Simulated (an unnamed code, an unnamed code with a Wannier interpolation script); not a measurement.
**WS2 (2H monolayer): what limits a Wannier interpolation of GW**

Aim: vary the Wannier model and the GW settings for WS2 (2H monolayer) and see what the interpolated bands lose.

Program: the unnamed code. Level of theory: maximally localised Wannier functions, PBEsol, plane waves, PAW. Results are calculated unless marked as measured.

This is a report of a sequence of runs, with most program output left out.

**1. Starting point**

The cell holds 3 atoms: 1 W and 2 S. Its edges and angles: a = 3.146 Å, b = 3.146 Å, c = 29.500 Å, α = 90.0°, β = 90.0°, γ = 120.0°. Vacuum lies along c.

The structure was relaxed with PBEsol. The structure was generated from a model, not taken from a measurement. The runs that relaxed it are not among those shown. Spin-orbit coupling is left out unless a step names it. The default PAW set here is soft_2. Its files were made with PBE. The Coulomb interaction is cut off across the vacuum.

**2. Wannier model on 24×24×1**

Localised functions give a small Hamiltonian that interpolates between mesh points at no cost.

The input, input.yaml:

```yaml
crystal:
  lattice:
    - [3.1456180949, 0.0, 0.0]
    - [-1.5728090474, 2.7241851808, 0.0]
    - [0.0, 0.0, 29.5]
  atoms:
    - { symbol: W, position: [0.3333333333, 0.6666666667, 0.5] }
    - { symbol: S, position: [0.6666666667, 0.3333333333, 0.5531219032] }
    - { symbol: S, position: [0.6666666667, 0.3333333333, 0.4468780968] }
  periodic: [true, true, false]
kpoints:
  mp_grid: { grid: [12, 12, 1] }
hamiltonian:
  xc: pbesol
scf:
  occupations: { method: fixed }
  n_extra_bands: 123
output:
  wannier:
    kmesh: [24, 24, 1]
    projections: [{ species: S, l: p, shell: 3 }, { species: W, l: d, shell: 5 }]
    minimise: true
    write_hr: true
    seedname: w
    conv_tol: 1.0e-07
    max_iter: 4000
    disentanglement:
      window: [-12.53, 1.03]
      frozen_window: [-12.53, -2.7]
      conv_tol: 1.0e-08
```

Command:

```
> dft run input.yaml --threads 12 --pin off --max-ram 27648MiB --backend cpu --events-out ev --progress --plain --runs-dir out
```

Wall time 25 s (12 threads of Intel Xeon 6975P-C (Granite Rapids), shared host); peak memory 7 GiB.

Numbers from this step:

```
gauge-invariant spread     : 20.75 Å²
diagonal spread            : 0.05477 Å²
off-diagonal spread        : 1.521 Å²
total spread               : 22.33 Å²
least projectability       : 0.4450
localisation steps         : 30
disentanglement steps      : 118
r.m.s. interpolation error : 1.01e-4 eV
r.m.s. error near the gap  : 1.35e-4 eV
```

Near the gap the model misses directly solved bands by 0.1 meV r.m.s. and by 1 meV at most in the window tested. This tests the starting bands, not the corrections carried with them.

**3. Wannier model on 12×12×1**

Changes to input.yaml since step 2:

```diff
@@ -19,3 +19,3 @@
   wannier:
-    kmesh: [24, 24, 1]
+    kmesh: [12, 12, 1]
     projections: [{ species: S, l: p, shell: 3 }, { species: W, l: d, shell: 5 }]
```

Run time: 13 s. Hardware: 12 threads; peak memory 2.3 GiB; 2.3 min of CPU time.

Numbers from this step:

| Property | Result |
| --- | --- |
| gauge-invariant spread | 20.36 Å² |
| diagonal spread | 0.05308 Å² |
| off-diagonal spread | 1.552 Å² |
| total spread | 21.97 Å² |
| least projectability | 0.4450 |
| localisation steps | 37 |
| disentanglement steps | 51 |
| r.m.s. interpolation error | 5.77e-4 eV |
| r.m.s. error near the gap | 7.95e-4 eV |

Near the gap the model misses directly solved bands by 0.8 meV r.m.s. and by 4 meV at most in the window tested. This tests the starting bands, not the corrections carried with them.

Frozen up to 3.04 eV; above it the model need not follow the bands. Electronic bands along the path, in eV, zero at the valence-band top; v1 is the highest filled band, c1 the lowest empty one:

```
  point     v4     v3     v2     v1    c1    c2    c3    c4
      Γ  -2.18  -1.57  -1.57  -0.13  2.99  2.99  3.17  3.17
halfway  -2.68  -1.96  -1.66  -0.92  2.32  2.64  3.24  4.24
      M  -3.44  -2.17  -1.18  -0.95  3.01  3.43  4.07  4.86
halfway  -3.49  -2.80  -2.17  -0.44  2.67  3.71  3.84  4.90
      K  -3.90  -3.31  -2.40   0.00  1.94  3.30  4.16  5.77
halfway  -3.51  -2.26  -1.34  -0.89  2.02  2.89  3.05  4.70
      Γ  -2.18  -1.57  -1.57  -0.13  2.99  2.99  3.17  3.17
```

The same for Kohn-Sham, solved directly:

```
point     v4     v3     v2     v1    c1    c2    c3    c4
    Γ  -2.18  -1.57  -1.57  -0.13  2.99  2.99  3.17  3.17
    M  -3.44  -2.17  -1.18  -0.95  3.01  3.43  4.07  4.86
    K  -3.90  -3.31  -2.40   0.00  1.94  3.30  4.16  5.77
    Γ  -2.18  -1.57  -1.57  -0.13  2.99  2.99  3.17  3.17
```

**4. A faulty Wannier input**

Changes to input.yaml since step 3:

```diff
@@ -20,3 +20,3 @@
     kmesh: [12, 12, 1]
-    projections: [{ species: S, l: p, shell: 3 }, { species: W, l: d, shell: 5 }]
+    projections: [{ species: W, l: d, shell: 5 }]
     minimise: true
```

Wall time 13 s (12 threads); peak memory 2.3 GiB.

The run ended with an error after its SCF cycle had converged; no result of it is taken.

The program's message: “Error: <dir> frozen window holds 9 > num_wann = 5 bands at ik = 0 (ik counts from 0, the k-points of the .win, .mmn and .eig files from 1)”

The fault put into this input: trial orbitals that do not span the target bands.

**5. G0W0: 12×12×1 mesh, 410 empty bands, screening to 80 eV**

G0W0 replaces the xc potential by the self-energy, built once from these orbitals. Only a window of levels is corrected, while the sums run over the empty bands that the input names.

This step: G0W0 on PBEsol, plane waves, PAW.

input.yaml, the sections that differ from step 4:

```yaml
scf:
  occupations: { method: fixed }
gw:
  n_empty_bands: 410
  ecut_chi: 80.0
  qp_bands: [v7, c3]
  screening: { model: contour_deformation }
# crystal, kpoints, hamiltonian: as in step 4
# output: removed
```

The job ended after 11 min (12 threads; peak memory 8.2 GiB).

The G0W0 gap on the mesh is 2.783 eV.

**6. G0W0: 6×6×1 mesh, 410 empty bands, screening to 80 eV**

Changes to input.yaml since step 5:

```diff
@@ -11,3 +11,3 @@
 kpoints:
-  mp_grid: { grid: [12, 12, 1] }
+  mp_grid: { grid: [6, 6, 1] }
 hamiltonian:
```

Elapsed: 41 s, on 12 threads; peak memory 5.2 GiB; 6.9 min of CPU time.

The G0W0 gap on the mesh is 2.748 eV.

**7. G0W0: 12×12×1 mesh, 190 empty bands, screening to 48 eV, plasmon pole**

input.yaml, the sections that differ from step 6:

```yaml
kpoints:
  mp_grid: { grid: [12, 12, 1] }
gw:
  n_empty_bands: 190
  ecut_chi: 48
  qp_bands: [v7, c3]
  screening: { model: godby_needs }
# crystal, hamiltonian, scf: as in step 6
```

It took 1.8 min on 12 threads; peak memory 3.4 GiB; 20 min of CPU time.

The G0W0 gap on the mesh is 2.833 eV.

**8. Interpolated results**

Times are wall times on 12 threads of Intel Xeon 6975P-C (Granite Rapids), shared host, good to a factor of about two.

```
GW mesh  empty bands  cutoff (eV)            frequency  gap on mesh (eV)  gap over zone (eV)  direct gap (eV)  valence width (eV)  GW time
12×12×1          410           80  contour deformation             2.783               2.783            2.783               6.860   11 min
  6×6×1          410           80  contour deformation             2.748               2.749            2.764               6.859     41 s
12×12×1          190           48         plasmon pole             2.833               2.833            2.903               7.133  1.8 min
```

**9. Outcome**

```yaml
12x12x1_mesh_410_empty_bands_screening_to_80_ev: 2.78 eV
6x6x1_mesh_410_empty_bands_screening_to_80_ev: 2.75 eV
12x12x1_mesh_190_empty_bands_screening_to_48_ev_plasmon_pole: 2.83 eV
```

The largest change, +0.05 eV in the gap over the zone, comes with 12×12×1 mesh, 190 empty bands, screening to 48 eV, plasmon pole. The first run is a reference, not a converged one, and where a row moves several settings no single cause can be named. Rows on another GW mesh add that mesh's corrections to the bands of the one model. Coarser Wannier mesh (12×12×1): the miss near the gap goes from under 1 (the model on 24×24×1) to under 1 meV and the total spread from 22.3 to 22.0 Å². With 6×6×1 mesh, 410 empty bands, screening to 80 eV the gap over the zone moves by −0.03 eV and that on the mesh by −0.03 eV. With 12×12×1 mesh, 190 empty bands, screening to 48 eV, plasmon pole the gap over the zone moves by +0.05 eV and that on the mesh by +0.05 eV. Gaps over the zone and on the mesh differ where an edge lies off the mesh, or where a GW run starts from another density: the starting gap over the zone is 1.937 eV, on the GW meshes it is 1.937 eV and 1.936 eV. The many-body steps are scalar-relativistic: spin-orbit coupling is not in them.

[Paths, hosts, dates, memory and timing lines, banners, echoed tables and standing remarks are left out of the program output.]

[Logs are printed without paths, hosts, clocks, repeated set-up lines and the standing remarks that a program may print on its own settings, such as how far it seeks lower states.]

[Runs of the session that timed out or met a known fault of the program may be left out.]

[Hosts, paths, dates, database ids (printed as entryN), source tags and the programs' standing remarks are cut or masked in the printed files.]
